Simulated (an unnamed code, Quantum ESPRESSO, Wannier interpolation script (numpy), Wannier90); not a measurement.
**honeycomb GaP sheet capped with H on both sides: intrinsic spin Hall effect**

How well does honeycomb GaP sheet capped with H on both sides turn a charge current into a spin current?

Main program and level: unnamed code; PBE, plane waves, spinors with spin–orbit coupling; Wannier interpolation.

Report form: the programs' logs are mostly left out.

## 1. The starting structure

The cell holds 4 atoms: 1 Ga, 1 P and 2 H. Cell: a = 4.019 Å, b = 4.019 Å, c = 16.510 Å, α = 90.0°, β = 90.0°, γ = 120.0°. own sheet built from covalent radii, 13 A of vacuum; start for a relaxation. Vacuum lies along c.

 

## 2. Coarse relaxation

The built sheet is only a guess, so atoms and in-plane cell are relaxed first, cheaply: no spin–orbit coupling and a coarse mesh. The height of the cell is held.

The input, input.yaml:

```yaml
crystal:
  lattice:
    - [4.019224, 0.0, 0.0]
    - [-2.009612, 3.48075, 0.0]
    - [0.0, 0.0, 16.51]
  atoms:
    - { symbol: Ga, position: [0.33333333, 0.66666667, 0.51589945] }
    - { symbol: P, position: [0.66666667, 0.33333333, 0.47955784] }
    - { symbol: H, position: [0.33333333, 0.66666667, 0.60857056] }
    - { symbol: H, position: [0.66666667, 0.33333333, 0.39597214] }
kpoints:
  mp_grid: { grid: [5, 5, 1] }
scf:
  occupations: { method: fermi_dirac, width: 0.05 }
  max_iter: 100
  lower_state_search: "off"
hamiltonian:
  xc: pbe
  pseudopotentials: { kind: paw, paw: { folder: soft_1 } }
relax:
  adjacent_minimum: "off"
  f_tol: 0.05
  max_steps: 40
  cell: { fix: [c, alpha, beta] }
```

The run is started by

```console
$ dft run input.yaml --threads 4 --pin off --max-ram 10240MiB --backend cpu --events-out ev --progress --plain --runs-dir out
```

Wall time 6.5 s (4 threads of Arm Neoverse V1, shared host); peak memory 0.44 GiB; 12 s of CPU time.

Step by step:

| step | energy less that of the first step (eV) | largest force component (eV/Å) | pressure (GPa) | volume (Å³) |
| --- | --- | --- | --- | --- |
| 1 | 0.0000 | 1.0325 | 0.36 | 230.97 |
| 2 | -0.0851 | 0.9833 | -0.37 | 220.28 |
| 3 | -0.1219 | 0.1872 | -0.10 | 221.64 |
| 4 | -0.1244 | 0.0294 | -0.05 | 220.01 |
| 5 | -0.1248 | 0.0066 | -0.01 | 219.00 |
| 6* | -0.1235 | 0.0061 | -0.01 | 219.00 |

Relaxation steps marked * repeat the geometry before them on a plane-wave basis chosen anew for their cell, so energy and pressure can jump there.

Forces are held to the 6 operations that the run works with; a distortion that breaks them can't arise in this run.

| cell as run | before | after | change |
| --- | --- | --- | --- |
| a (Å) | 4.019 | 3.914 | -2.6 % |
| b (Å) | 4.019 | 3.914 | -2.6 % |

The atoms that moved most (Å, along periodic axes as changes of fractional coordinates times the final cell, across vacuum about the mean position):

| atom | dx | dy | dz | length |
| --- | --- | --- | --- | --- |
| H4 | 0.000 | 0.000 | -0.125 | 0.125 |
| H3 | 0.000 | 0.000 | 0.118 | 0.118 |
| Ga1 | 0.000 | 0.000 | 0.088 | 0.088 |
| P2 | 0.000 | 0.000 | -0.082 | 0.082 |

Final coordinates:

```xyz
4
Lattice="3.9137 0.0000 0.0000 -1.9568 3.3893 0.0000 0.0000 0.0000 16.5100" Properties=species:S:1:pos:R:3
Ga    0.0000    2.2596    8.6057
P     1.9568    1.1298    7.8354
H     0.0000    2.2596   10.1660
H     1.9568    1.1298    6.4129
```

## 3. Relaxation

A finer mesh and a tighter force limit carry the relaxation on; a new start also renews the basis for the changed cell.

input.yaml, the sections that differ from step 2:

```yaml
crystal:
  lattice:
    - [3.913677672, 0.0, 0.0]
    - [-1.956838836, 3.3893442861, 0.0]
    - [0.0, 0.0, 16.51]
  atoms:
    - { symbol: Ga, position: [0.3333333333, 0.6666666667, 0.5212431343] }
    - { symbol: P, position: [0.6666666667, 0.3333333333, 0.4745843376] }
    - { symbol: H, position: [0.3333333333, 0.6666666667, 0.6157455857] }
    - { symbol: H, position: [0.6666666667, 0.3333333333, 0.3884269323] }
kpoints:
  mp_grid: { grid: [7, 7, 1] }
relax:
  adjacent_minimum: "off"
  f_tol: 0.01
  max_steps: 60
  cell: { fix: [c, alpha, beta] }
# scf, hamiltonian: as in step 2
```

It took 1.6 s on 4 threads; peak memory 0.44 GiB; 5.8 s of CPU time.

Little changed from the start: no atom moved by 0.005 Å and no cell edge by 0.1 %.

## 4. SCF on spinors

A spin Hall current needs spin–orbit coupling here, so the states are spinors from the start. The run fixes the density and the energy scale for the windows of the Wannier step. A path through the zone is solved too, as a test for the model.

The input, input.yaml:

```yaml
crystal:
  lattice:
    - [3.913677672, 0.0, 0.0]
    - [-1.956838836, 3.3893442861, 0.0]
    - [0.0, 0.0, 16.51]
  atoms:
    - { symbol: Ga, position: [0.3333333333, 0.6666666667, 0.5212431343] }
    - { symbol: P, position: [0.6666666667, 0.3333333333, 0.4745843376] }
    - { symbol: H, position: [0.3333333333, 0.6666666667, 0.6157455857] }
    - { symbol: H, position: [0.6666666667, 0.3333333333, 0.3884269323] }
kpoints:
  mp_grid: { grid: [6, 6, 1] }
  band_path:
    path:
      - [0.0, 0.0, 0.0]
      - [0.5, 0.0, 0.0]
      - [0.3333333333, 0.3333333333, 0.0]
      - [0.0, 0.0, 0.0]
    npoints: 15
scf:
  occupations: { method: fermi_dirac, width: 0.05 }
  n_extra_bands: 12
  max_iter: 120
  lower_state_search: "off"
hamiltonian:
  xc: pbe
  pseudopotentials: { kind: paw_fr, paw: { folder: soft_1 } }
magnetization:
  noncollinear: true
  spin_orbit: true
output:
  write_bands: true
  eigenvalues: true
checkpoint:
  write: ck
```

Wall time 13 s (4 threads); peak memory 0.84 GiB.

Numbers from this step:

* Fermi energy: -1.883 eV
* gap, the smaller of mesh and path: 2.348 eV

The run, held to time reversal, converged; its Fermi energy lies at -1.88 eV on this program's zero.

## 5. Topological invariants

The run restarts from the converged density, follows the filled states over planes of the zone, and reads parities where the symmetry of the state allows it.

input.yaml, as its differences from that of step 4:

```diff
@@ -12,9 +12,2 @@
   mp_grid: { grid: [6, 6, 1] }
-  band_path:
-    path:
-      - [0.0, 0.0, 0.0]
-      - [0.5, 0.0, 0.0]
-      - [0.3333333333, 0.3333333333, 0.0]
-      - [0.0, 0.0, 0.0]
-    npoints: 15
 scf:
@@ -30,6 +23,5 @@
   spin_orbit: true
+checkpoint:
+  read: ck
 output:
-  write_bands: true
-  eigenvalues: true
-checkpoint:
-  write: ck
+  topological_invariants: true
```

Run time: 9.9 s. Hardware: 4 threads; peak memory 0.78 GiB.

Planes of the zone:

| normal | place | result |
| --- | --- | --- |
| b3 | centre | ν = 0 |

The Z₂ index is 0: no edge states are protected by time reversal.

## 6. Wannier functions

The dense sums are done on a tight-binding model made from this coarse mesh. The frozen window covers the Fermi energy, where the model has to be best; the outer window reaches high to give the trial orbitals states to project on.

Trial orbitals: Ga 4s, Ga 4p, P 3s, P 3p and H 1s (20 spinor functions). The windows are counted from the Fermi energy of the run before: outer to 11.5 eV above it, frozen to 3.7 eV.

input.yaml, as its differences from that of step 5:

```diff
@@ -26,2 +26,11 @@
 output:
-  topological_invariants: true
+  wannier:
+    kmesh: [4, 4, 1]
+    projections:
+      - { species: Ga, l: s, shell: 4 }
+      - { species: Ga, l: p, shell: 4 }
+      - { species: P, l: s, shell: 3 }
+      - { species: P, l: p, shell: 3 }
+      - { species: H, l: s, shell: 1 }
+    seedname: w
+    disentanglement: { window: [-14.43, 9.57], frozen_window: [-14.43, 1.81] }
```

The job ended after 19 s (4 threads; peak memory 0.88 GiB).

The run warns that some states missed the solver's threshold; the test on the path below shows whether that reached the model.

The run wrote the overlaps, projections and energies for the next step.

## 7. Berry-phase sums

The spin Berry curvature peaks sharply where spin–orbit coupling splits states near the Fermi energy, so the sum is repeated on finer meshes, and a temperature smooths the occupation step.

A script picks the subspace from the projections, lowers the spread by a short descent, and takes spin and orbital operators from the orthonormalised projections. Pairs of states closer than 0.02 eV are damped in the spin and orbital sums (the key broadening serves the optics alone). Meshes are rounded to multiples of the Wannier mesh, and the results are averaged over the point group, which imposes its zeros and equalities. The tops of the windows are set anew from the energies on the Wannier mesh. The cell holds 16.5 Å along the normal, vacuum included. Logs give S/cm of that cell; tables and results give the sheet's conductance, and components with a current or field along the normal have no meaning.

The input, berry.in:

```
seed = w
model = projections
fermi_energy = -1.88963
temperature = 100
threads = 4
meshes = 48 48 1  104 104 1  156 156 1
reduce_mesh = true
outer_window = -14.43 9.34
frozen_window = -14.43 2.06
subspace_iterations = 15
spread_steps = 150
start = atomic
broadening = 0.05
plane = -0.5 -0.5 -0.0  1 0 0  0 1 0
plane_points = 61
bands_file = bands.tsv
path = 0 0 0  0.5 0 0  0.33333333 0.33333333 0  0 0 0
check_window = 2.67
```

The run is started by

```console
$ python berry.py berry.in
```

Wall time 3.1 s (4 threads); peak memory 0.1 GiB; 6.4 s of CPU time.

The model misses the run's bands near the Fermi energy by more than 50 meV r.m.s. or 400 meV, so its sums are not taken as properties.

Numbers from this step:

```yaml
least_singular_value_of_the_projections: 0.2585
miss_along_the_path_near_the_fermi_energy_r_m_s: 0.06995 eV
miss_along_the_path_near_the_fermi_energy_largest: 0.2104 eV
```

## 8. Summary of results

* Hall conductivities: none obtained

What this shows: No Hall value is taken from this chain: the model missed its limits, as told above.

[Logs and program files are shortened in this print: banners, set-up blocks, solver, clock and traceback lines can be left out without a mark of their own.]

[Logs are printed without paths, hosts, clocks, repeated set-up lines and the standing remarks that a program may print on its own settings, such as how far it seeks lower states.]

[Hosts, paths, dates, database ids (printed as entryN), source tags and the programs' standing remarks are cut or masked in the printed files.]

[Where a cell is said to come from a database of computed structures, the database is the Materials Project.]

[Lattice constants of own cells that a recipe calls measured were typed without a cited source.]

[This study's Quantum ESPRESSO runs used version 7.5.]
